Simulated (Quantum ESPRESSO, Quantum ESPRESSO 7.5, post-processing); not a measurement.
# Thickness dependence of 1T-TiSe2

Aim: screening, gap and ionisation potential of 1T-TiSe2 against the number of layers.

Method: plane-wave DFT, PBE, GBRV ultrasoft pseudopotentials (geometry by pw.x at PBE-D3(BJ), GBRV ultrasoft), in Quantum ESPRESSO 7.5.

Report form: the programs' logs are mostly left out.

## Step 1: The structure

The cell holds 3 atoms: 2 Se and 1 Ti. Its edges and angles: a = 3.540 Å, b = 3.540 Å, c = 20.405 Å, α = 90.0°, β = 90.0°, γ = 120.0°. It derives from TiSe2. Vacuum lies along c.

## Step 2: Variable-cell relaxation, 1 layer

Cell and atoms are relaxed with a D3(BJ) correction; only the in-plane cell moves (cell_dofree = 2Dxy), and the cutoff is raised for the stress.

File n1.relax.in:

```
&control
  prefix = 'n1.relax'
  outdir = './out'
  pseudo_dir = './pseudo'
  nstep = 50
  forc_conv_thr = 0.0004
  calculation = 'vc-relax'
  etot_conv_thr = 1e-06
/
&system
  ibrav = 0
  nat = 3
  ntyp = 2
  ecutwfc = 50
  ecutrho = 250
  vdw_corr = 'grimme-d3'
  dftd3_version = 4
  occupations = 'smearing'
  smearing = 'fd'
  degauss = 0.004
/
&electrons
  conv_thr = 1e-09
  mixing_beta = 0.4
  electron_maxstep = 120
  mixing_mode = 'plain'
/
&ions
/
&cell
  cell_dofree = '2Dxy'
  press_conv_thr = 0.3
/
ATOMIC_SPECIES
  Se  78.9710  se_pbe_v1.uspp.F.UPF
  Ti  47.8670  ti_pbe_v1.4.uspp.F.UPF
CELL_PARAMETERS angstrom
  3.54000000000000 0.00000000000000 0.00000000000000
  -1.77000000000000 3.06572992939691 0.00000000000000
  0.00000000000000 0.00000000000000 20.40493759120487
ATOMIC_POSITIONS crystal
  Se  0.666666666667 0.333333333333 0.416565841577
  Ti  0.000000000000 0.000000000000 0.500000000000
  Se  0.333333333333 0.666666666667 0.583434158423
K_POINTS automatic
  12 12 1 0 0 0
```

Started as:

```console
> OMP_NUM_THREADS=1 mpirun -n 4 pw.x -nk 4 -in n1.relax.in > n1.relax.out
```

The job ended after 2.3 min (4 MPI ranks of Arm Neoverse V1, shared host; peak memory 0.76 GiB).

Relaxation path:

| step | energy less that of the first step (eV) | largest force (eV/Å) | volume (Å³) |
| --- | --- | --- | --- |
| 1 | 0.0000 | 1.4930 | 221.45 |
| 2 | -0.1007 | 1.2023 | 219.92 |
| 3 | -0.1860 | 0.8545 | 218.21 |
| 4 | -0.2575 | 0.2761 | 215.61 |
| 5 | -0.2652 | 0.0292 | 214.33 |
| 6 | -0.2653 | 0.0010 | 214.44 |
| 7 | -0.2653 | 0.0016 | 214.43 |
| 8 | -0.2652 | 0.0014 | 214.43 |

| cell as run | before | after | change |
| --- | --- | --- | --- |
| a (Å) | 3.540 | 3.483 | -1.6 % |
| b (Å) | 3.540 | 3.483 | -1.6 % |

The atoms that moved most (Å, along periodic axes as changes of fractional coordinates times the final cell, across vacuum about the mean position):

| atom | dx | dy | dz | length |
| --- | --- | --- | --- | --- |
| Se3 | 0.000 | 0.000 | -0.138 | 0.138 |
| Se1 | 0.000 | 0.000 | 0.138 | 0.138 |

Final coordinates:

```xyz
3
Lattice="3.4834 0.0000 0.0000 -1.7417 3.0168 0.0000 0.0000 0.0000 20.4049" Properties=species:S:1:pos:R:3
Se    1.7417    1.0056    8.6375
Ti    0.0000    0.0000   10.2025
Se    0.0000    2.0112   11.7674
```

 The last row is no step: it is a fresh SCF in the final cell with a new plane-wave basis, +0 meV from the row before.

Read from the output:

| Item | Value |
| --- | --- |
| free energy | -2813.2341 eV |
| energy at zero smearing | -2813.2294 eV |
| Fermi energy | -1.314 eV |

## Step 3: Self-consistent run, 1 layer: no field

The zero-field run is the reference. tefield and dipfield are on already, so that all runs share k-points and boundary.

Level of this step: plane-wave DFT, PBE, GBRV ultrasoft pseudopotentials (Quantum ESPRESSO 7.5).

File n1.f0.in:

```
&control
  prefix = 'n1.f0'
  outdir = './out'
  pseudo_dir = './pseudo'
  calculation = 'scf'
  tprnfor = .true.
  tefield = .true.
  dipfield = .true.
/
&system
  ibrav = 0
  nat = 3
  ntyp = 2
  ecutwfc = 40
  ecutrho = 200
  occupations = 'smearing'
  smearing = 'fd'
  degauss = 0.004
  edir = 3
  emaxpos = 0.97
  eopreg = 0.04
  eamp = 0.0
  nbnd = 16
/
&electrons
  conv_thr = 1e-09
  mixing_beta = 0.4
  electron_maxstep = 120
  mixing_mode = 'plain'
/
ATOMIC_SPECIES
  Se  78.9710  se_pbe_v1.uspp.F.UPF
  Ti  47.8670  ti_pbe_v1.4.uspp.F.UPF
CELL_PARAMETERS angstrom
  3.48344940900000 0.00000000000000 0.00000000000000
  -1.74172470500000 3.01675568100000 0.00000000000000
  0.00000000000000 0.00000000000000 20.40493759100000
ATOMIC_POSITIONS crystal
  Se  0.666666666700 0.333333333300 0.423305890600
  Ti  0.000000000000 0.000000000000 0.500000000000
  Se  0.333333333300 0.666666666700 0.576694109400
K_POINTS automatic
  12 12 1 0 0 0
```

Started as:

```console
> OMP_NUM_THREADS=1 mpirun -n 4 pw.x -nk 4 -in n1.f0.in > n1.f0.out
```

Elapsed: 53 s, on 4 MPI ranks; peak memory 0.44 GiB; 3.6 min of CPU time.

Numbers from this step:

```
free energy                          : -2812.3224 eV
energy at zero smearing              : -2812.3177 eV
Fermi energy                         : -1.316 eV
dipole along the normal              : -2.08e-5 e·Å
valence top, on the run's zero       : -0.7725 eV
conduction bottom, on the run's zero : -1.368 eV
```

By band count these two levels touch or overlap: there is no gap, and they are no band edges.

The run needed 13 iterations to bring the estimated error under 1e-09 Ry; the largest force on any atom, held or free, is 0.10 eV/Å.

## Step 4: Potential by pp.x, 1 layer

The vacuum level is read from the electrostatic potential (plot_num = 11), averaged over planes.

File n1.f0.pot.in:

```
&inputpp
  prefix = 'n1.f0'
  outdir = './out'
  filplot = 'n1.f0.pot.dat'
  plot_num = 11
/
```

Started as:

```console
> OMP_NUM_THREADS=1 mpirun -n 4 pp.x -in n1.f0.pot.in > n1.f0.pot.out
```

Elapsed: 0.99 s, on 4 MPI ranks; peak memory 0.09 GiB.

This step gave:

* work function of the upper face: 5.298 eV
* slope of the potential above: 2.40e-5 eV/Å
* upper vacuum line continued to the top atoms, over the Fermi level: 5.298 eV
* work function of the lower face: 5.298 eV
* slope of the potential below: -2.08e-5 eV/Å
* lower vacuum line continued to the bottom atoms, over the Fermi level: 5.298 eV

Electrostatic potential energy of an electron, with the sawtooth; zero at the Fermi level. The potential energy, planar mean by z:

| z (Å) | potential energy, planar mean (eV) |
| --- | --- |
| 0 | 5.30 |
| 1 | 5.30 |
| 2 | 5.30 |
| 3 | 5.30 |
| 4 | 5.30 |
| 5 | 5.30 |
| 6 | 5.28 |
| 7 | 4.95 |
| 8 | -1.94 |
| 9 | -10.2 |
| 10 | -12.3 |
| 11 | -4.70 |
| 12 | -11.5 |
| 13 | 4.09 |
| 14 | 5.24 |
| 15 | 5.30 |
| 16 | 5.30 |
| 17 | 5.30 |
| 18 | 5.30 |
| 19 | 5.30 |
| 20 | 5.30 |

## Step 5: Self-consistent run, 1 layer: field 0.1 V/Å

eamp is the field in Hartree atomic units (1 a.u. = 51.42 V/Å). With dipfield on, it is the field in the vacuum beside an isolated sheet. The run starts from the density of the one before.

n1.f1.in is the input of step 3 with these lines changed:

```diff
@@ -1,3 +1,3 @@
 &control
-  prefix = 'n1.f0'
+  prefix = 'n1.f1'
   outdir = './out'
@@ -21,3 +21,3 @@
   eopreg = 0.04
-  eamp = 0.0
+  eamp = 0.00194469
   nbnd = 16
@@ -29,2 +29,3 @@
   mixing_mode = 'plain'
+  startingpot = 'file'
 /
```

Started as:

```console
> cp -r out/n1.f0.save out/n1.f1.save
> OMP_NUM_THREADS=1 mpirun -n 4 pw.x -nk 4 -in n1.f1.in > n1.f1.out
```

The job ended after 44 s (4 MPI ranks; peak memory 0.55 GiB).

Read from the output:

```
free energy                          : -2812.3240 eV
energy at zero smearing              : -2812.3193 eV
Fermi energy                         : -1.301 eV
dipole along the normal              : 0.03115 e·Å
valence top, on the run's zero       : -0.7580 eV
conduction bottom, on the run's zero : -1.354 eV
```

By band count these two levels touch or overlap: there is no gap, and they are no band edges.

## Step 6: Ground state, 1 layer: field −0.1 V/Å

The field is reversed. With a mirror plane this checks symmetry and convergence alone; for a polar sheet it tests linearity.

n1.f2.in is the input of step 5 with these lines changed:

```diff
@@ -1,3 +1,3 @@
 &control
-  prefix = 'n1.f1'
+  prefix = 'n1.f2'
   outdir = './out'
@@ -21,3 +21,3 @@
   eopreg = 0.04
-  eamp = 0.00194469
+  eamp = -0.00194469
   nbnd = 16
```

Started as:

```console
> cp -r out/n1.f0.save out/n1.f2.save
> OMP_NUM_THREADS=1 mpirun -n 4 pw.x -nk 4 -in n1.f2.in > n1.f2.out
```

Run time: 43 s. Hardware: 4 MPI ranks; peak memory 0.6 GiB.

This step gave:

* Fermi energy: -1.331 eV
* dipole along the normal: -0.03115 e·Å
* valence top, on the run's zero: -0.7880 eV
* conduction bottom, on the run's zero: -1.384 eV

By band count these two levels touch or overlap: there is no gap, and they are no band edges.

## Step 7: Potential by pp.x, 1 layer

File n1.f1.pot.in:

```
&inputpp
  prefix = 'n1.f1'
  outdir = './out'
  filplot = 'n1.f1.pot.dat'
  plot_num = 11
/
```

Started as:

```console
> OMP_NUM_THREADS=1 mpirun -n 4 pp.x -in n1.f1.pot.in > n1.f1.pot.out
```

The job ended after 1 s (4 MPI ranks; peak memory 0.1 GiB; 3.6 s of CPU time).

Numbers from this step:

* slope of the potential above: 0.1000 eV/Å
* upper vacuum line continued to the top atoms, over the Fermi level: 5.187 eV
* slope of the potential below: 0.09997 eV/Å
* lower vacuum line continued to the bottom atoms, over the Fermi level: 5.410 eV

The slope in the vacuum is 0.100 eV/Å for an applied 0.10 V/Å, as it should be.

## Step 8: Bands along a path, 1 layer: no field

A bands run reads the converged density and follows the path given under K_POINTS.

n1.f0.bands.in is the input of step 6 with these lines changed:

```diff
@@ -1,7 +1,6 @@
 &control
-  prefix = 'n1.f2'
+  prefix = 'n1.f0.bands'
   outdir = './out'
   pseudo_dir = './pseudo'
-  calculation = 'scf'
-  tprnfor = .true.
+  calculation = 'bands'
   tefield = .true.
@@ -21,3 +20,3 @@
   eopreg = 0.04
-  eamp = -0.00194469
+  eamp = 0.0
   nbnd = 16
@@ -25,7 +24,6 @@
 &electrons
-  conv_thr = 1e-09
+  conv_thr = 1e-07
   mixing_beta = 0.4
   electron_maxstep = 120
-  mixing_mode = 'plain'
-  startingpot = 'file'
+  mixing_mode = 'local-TF'
 /
@@ -42,3 +40,7 @@
   Se  0.333333333300 0.666666666700 0.576694109400
-K_POINTS automatic
-  12 12 1 0 0 0
+K_POINTS crystal_b
+4
+  0.0000000000 0.0000000000 0.0000000000 12
+  0.5000000000 0.0000000000 0.0000000000 12
+  0.3333333333 0.3333333333 0.0000000000 12
+  0.0000000000 0.0000000000 0.0000000000 1
```

Started as:

```console
> cp -r out/n1.f0.save out/n1.f0.bands.save
> cp out/n1.f0.xml out/n1.f0.bands.xml
> OMP_NUM_THREADS=1 mpirun -n 4 pw.x -nk 4 -in n1.f0.bands.in > n1.f0.bands.out
```

Wall time 23 s (4 MPI ranks); peak memory 0.3 GiB.

Read from the output:

| Property | Result |
| --- | --- |
| dipole along the normal | -2.08e-5 e·Å |
| valence top, on the run's zero | -0.7728 eV |
| conduction bottom, on the run's zero | -1.369 eV |

Band numbers count within the set of bands kept for display. The electronic bands at the labelled points (eV, zero at the Fermi level; # counts the bands kept):

| point | #3 | #4 | #5 | #6 | #7 | #8 | #9 | #10 |
| --- | --- | --- | --- | --- | --- | --- | --- | --- |
| Γ | -2.07 | -1.52 | 0.54 | 0.54 | 0.63 | 0.63 | 0.80 | 3.61 |
| halfway | -2.73 | -2.02 | -1.11 | -0.77 | 0.31 | 1.56 | 1.60 | 2.67 |
| M | -2.72 | -2.25 | -1.92 | -0.95 | -0.05 | 1.50 | 1.90 | 3.49 |
| halfway | -2.76 | -2.56 | -2.21 | -2.00 | 0.74 | 1.56 | 1.75 | 2.86 |
| K | -3.99 | -2.74 | -2.29 | -2.29 | 1.29 | 1.52 | 1.52 | 3.03 |
| halfway | -3.02 | -2.05 | -1.79 | -1.05 | 0.74 | 1.28 | 1.78 | 2.65 |
| Γ | -2.07 | -1.52 | 0.54 | 0.54 | 0.63 | 0.63 | 0.80 | 3.61 |

By band count these two levels touch or overlap: there is no gap, and they are no band edges.

## Step 9: Polarisability from the dipole between 0 and 0.1 V/A, 1 layer

Read from the output:

```
change of slope in the vacuum : 0.09999 eV/Å
polarisability a cell         : 4.488 Å³
sheet polarisability 4πα/A    : 5.367 Å
```

The change of the potential energy, second field less first by z:

| z (Å) | change of the potential energy, second field less first (eV) |
| --- | --- |
| 0.0 | -0.376 |
| 0.5 | -0.702 |
| 1.0 | -0.652 |
| 1.5 | -0.602 |
| 2.0 | -0.552 |
| 2.5 | -0.502 |
| 3.0 | -0.452 |
| 3.5 | -0.402 |
| 4.0 | -0.352 |
| 4.5 | -0.302 |
| 5.0 | -0.252 |
| 5.5 | -0.202 |
| 6.0 | -0.153 |
| 6.5 | -0.106 |
| 7.0 | -0.0630 |
| 7.5 | -0.0300 |
| 8.0 | -0.0124 |
| 8.5 | -0.00575 |
| 9.0 | -0.00304 |
| 9.5 | -0.00293 |
| 10.0 | -0.00135 |
| 10.5 | 0.00187 |
| 11.0 | 0.00260 |
| 11.5 | 0.00286 |
| 12.0 | 0.00596 |
| 12.5 | 0.0139 |
| 13.0 | 0.0348 |
| 13.5 | 0.0705 |
| 14.0 | 0.115 |
| 14.5 | 0.163 |
| 15.0 | 0.212 |
| 15.5 | 0.262 |
| 16.0 | 0.312 |
| 16.5 | 0.362 |
| 17.0 | 0.412 |
| 17.5 | 0.462 |
| 18.0 | 0.512 |
| 18.5 | 0.562 |
| 19.0 | 0.612 |
| 19.5 | 0.662 |
| 20.0 | 0.330 |

## Step 10: Relaxing cell and ions, 2 layers

Level of this step: plane-wave DFT, PBE-D3(BJ), GBRV ultrasoft pseudopotentials (Quantum ESPRESSO 7.5).

System of this step: 1T-TiSe2, 2 layers, AA stacking. The cell holds 6 atoms: 4 Se and 2 Ti. Cell: a = 3.540 Å, b = 3.540 Å, c = 27.110 Å, α = 90.0°, β = 90.0°, γ = 120.0°. It derives from TiSe2. Vacuum lies along c.

File n2.relax.in:

```
&control
  prefix = 'n2.relax'
  outdir = './out'
  pseudo_dir = './pseudo'
  nstep = 50
  forc_conv_thr = 0.0004
  calculation = 'vc-relax'
  etot_conv_thr = 1e-06
/
&system
  ibrav = 0
  nat = 6
  ntyp = 2
  ecutwfc = 50
  ecutrho = 250
  vdw_corr = 'grimme-d3'
  dftd3_version = 4
  occupations = 'smearing'
  smearing = 'fd'
  degauss = 0.004
/
&electrons
  conv_thr = 1e-09
  mixing_beta = 0.4
  electron_maxstep = 120
  mixing_mode = 'plain'
/
&ions
/
&cell
  cell_dofree = '2Dxy'
  press_conv_thr = 0.3
/
ATOMIC_SPECIES
  Se  78.9710  se_pbe_v1.uspp.F.UPF
  Ti  47.8670  ti_pbe_v1.4.uspp.F.UPF
CELL_PARAMETERS angstrom
  3.54000000000000 0.00000000000000 0.00000000000000
  -1.77000000000000 3.06572992939691 0.00000000000000
  0.00000000000000 0.00000000000000 27.10987518240973
ATOMIC_POSITIONS crystal
  Se  0.666666666667 0.333333333333 0.313538883628
  Ti  0.000000000000 0.000000000000 0.376337726639
  Se  0.333333333333 0.666666666667 0.439136569649
  Se  0.666666666667 0.333333333333 0.560863430351
  Ti  0.000000000000 0.000000000000 0.623662273361
  Se  0.333333333333 0.666666666667 0.686461116372
K_POINTS automatic
  12 12 1 0 0 0
```

Started as:

```console
> OMP_NUM_THREADS=1 mpirun -n 4 pw.x -nk 4 -in n2.relax.in > n2.relax.out
```

The job ended after 28 min (4 MPI ranks; peak memory 1.1 GiB).

Step by step (22 of 26):

| step | energy less that of the first step (eV) | largest force (eV/Å) | volume (Å³) |
| --- | --- | --- | --- |
| 1 | 0.0000 | 1.4792 | 294.21 |
| 2 | -0.2100 | 1.1824 | 291.10 |
| 3 | -0.3801 | 0.8263 | 287.74 |
| 5 | -0.5122 | 0.0503 | 281.60 |
| 6 | -0.5126 | 0.0578 | 281.79 |
| 7 | -0.5131 | 0.0618 | 282.00 |
| 8 | -0.5139 | 0.0632 | 282.24 |
| 9 | -0.5149 | 0.0626 | 282.56 |
| 11 | -0.5180 | 0.0579 | 283.56 |
| 12 | -0.5205 | 0.0610 | 284.37 |
| 13 | -0.5236 | 0.0641 | 285.49 |
| 14 | -0.5272 | 0.0667 | 287.03 |
| 15 | -0.5309 | 0.0753 | 289.11 |
| 16 | -0.5342 | 0.0964 | 291.03 |
| 18 | -0.5461 | 0.1268 | 293.37 |
| 19 | -0.5585 | 0.1232 | 293.82 |
| 20 | -0.5730 | 0.0730 | 291.70 |
| 21 | -0.5861 | 0.0580 | 287.95 |
| 22 | -0.5898 | 0.0253 | 284.49 |
| 24 | -0.5899 | 0.0065 | 284.72 |
| 25 | -0.5899 | 0.0011 | 284.72 |
| 26 | -0.5898 | 0.0014 | 284.72 |

| cell as run | before | after | change |
| --- | --- | --- | --- |
| a (Å) | 3.540 | 3.482 | -1.6 % |
| b (Å) | 3.540 | 3.482 | -1.6 % |

The atoms that moved most (Å, along periodic axes as changes of fractional coordinates times the final cell, across vacuum about the mean position):

| atom | dx | dy | dz | length |
| --- | --- | --- | --- | --- |
| Se1 | 0.000 | 0.000 | 0.510 | 0.510 |
| Se6 | 0.000 | 0.000 | -0.510 | 0.510 |
| Ti5 | 0.000 | 0.000 | -0.379 | 0.379 |
| Ti2 | 0.000 | 0.000 | 0.379 | 0.379 |
| Se4 | 0.000 | 0.000 | -0.229 | 0.229 |
| Se3 | 0.000 | 0.000 | 0.229 | 0.229 |

Final coordinates:

```xyz
6
Lattice="3.4824 0.0000 0.0000 -1.7412 3.0159 0.0000 0.0000 0.0000 27.1099" Properties=species:S:1:pos:R:3
Se    1.7412    1.0053    9.0099
Ti    0.0000    0.0000   10.5811
Se    0.0000    2.0106   12.1341
Se    1.7412    1.0053   14.9758
Ti    0.0000    0.0000   16.5288
Se    0.0000    2.0106   18.1000
```

 The last row is no step: it is a fresh SCF in the final cell with a new plane-wave basis, +0 meV from the row before.

This step gave:

* free energy: -5626.7606 eV
* energy at zero smearing: -5626.7524 eV
* Fermi energy: 0.68 eV

## Step 11: Ground state, 2 layers: no field

Level of this step: plane-wave DFT, PBE, GBRV ultrasoft pseudopotentials (Quantum ESPRESSO 7.5).

File n2.f0.in:

```
&control
  prefix = 'n2.f0'
  outdir = './out'
  pseudo_dir = './pseudo'
  calculation = 'scf'
  tprnfor = .true.
  tefield = .true.
  dipfield = .true.
/
&system
  ibrav = 0
  nat = 6
  ntyp = 2
  ecutwfc = 40
  ecutrho = 200
  occupations = 'smearing'
  smearing = 'fd'
  degauss = 0.004
  edir = 3
  emaxpos = 0.97
  eopreg = 0.04
  eamp = 0.0
  nbnd = 28
/
&electrons
  conv_thr = 1e-09
  mixing_beta = 0.4
  electron_maxstep = 120
  mixing_mode = 'plain'
/
ATOMIC_SPECIES
  Se  78.9710  se_pbe_v1.uspp.F.UPF
  Ti  47.8670  ti_pbe_v1.4.uspp.F.UPF
CELL_PARAMETERS angstrom
  3.48242931200000 0.00000000000000 0.00000000000000
  -1.74121465600000 3.01587225100000 0.00000000000000
  0.00000000000000 0.00000000000000 27.10987518200000
ATOMIC_POSITIONS crystal
  Se  0.666666666700 0.333333333300 0.332347732300
  Ti  0.000000000000 0.000000000000 0.390304789400
  Se  0.333333333300 0.666666666700 0.447588543500
  Se  0.666666666700 0.333333333300 0.552411456500
  Ti  0.000000000000 0.000000000000 0.609695210600
  Se  0.333333333300 0.666666666700 0.667652267700
K_POINTS automatic
  12 12 1 0 0 0
```

Started as:

```console
> OMP_NUM_THREADS=1 mpirun -n 4 pw.x -nk 4 -in n2.f0.in > n2.f0.out
```

Run time: 4 min. Hardware: 4 MPI ranks; peak memory 0.9 GiB.

This step gave:

```
free energy                          : -5624.6073 eV
energy at zero smearing              : -5624.5990 eV
Fermi energy                         : 0.6786 eV
dipole along the normal              : 0 e·Å
valence top, on the run's zero       : 1.224 eV
conduction bottom, on the run's zero : 0.5656 eV
```

By band count these two levels touch or overlap: there is no gap, and they are no band edges.

## Step 12: Potential by pp.x, 2 layers

File n2.f0.pot.in:

```
&inputpp
  prefix = 'n2.f0'
  outdir = './out'
  filplot = 'n2.f0.pot.dat'
  plot_num = 11
/
```

Started as:

```console
> OMP_NUM_THREADS=1 mpirun -n 4 pp.x -in n2.f0.pot.in > n2.f0.pot.out
```

Run time: 1.1 s. Hardware: 4 MPI ranks; peak memory 0.11 GiB; 4 s of CPU time.

Numbers from this step:

```
work function of the upper face                                       : 5.346 eV
slope of the potential above                                          : 3.05e-5 eV/Å
upper vacuum line continued to the top atoms, over the Fermi level    : 5.346 eV
work function of the lower face                                       : 5.347 eV
slope of the potential below                                          : -2.14e-5 eV/Å
lower vacuum line continued to the bottom atoms, over the Fermi level : 5.346 eV
```

[end of part 1 of 2]

[Logs are printed without paths, hosts, clocks, repeated set-up lines and the standing remarks that a program may print on its own settings, such as how far it seeks lower states.]

[Hosts, paths, dates, database ids (printed as entryN), source tags and the programs' standing remarks are cut or masked in the printed files.]

[Maps of the electrostatic potential energy from the unnamed code leave out the sawtooth potential of an applied field or a dipole correction, so their vacuum need not be flat; planar profiles and work functions include it.]
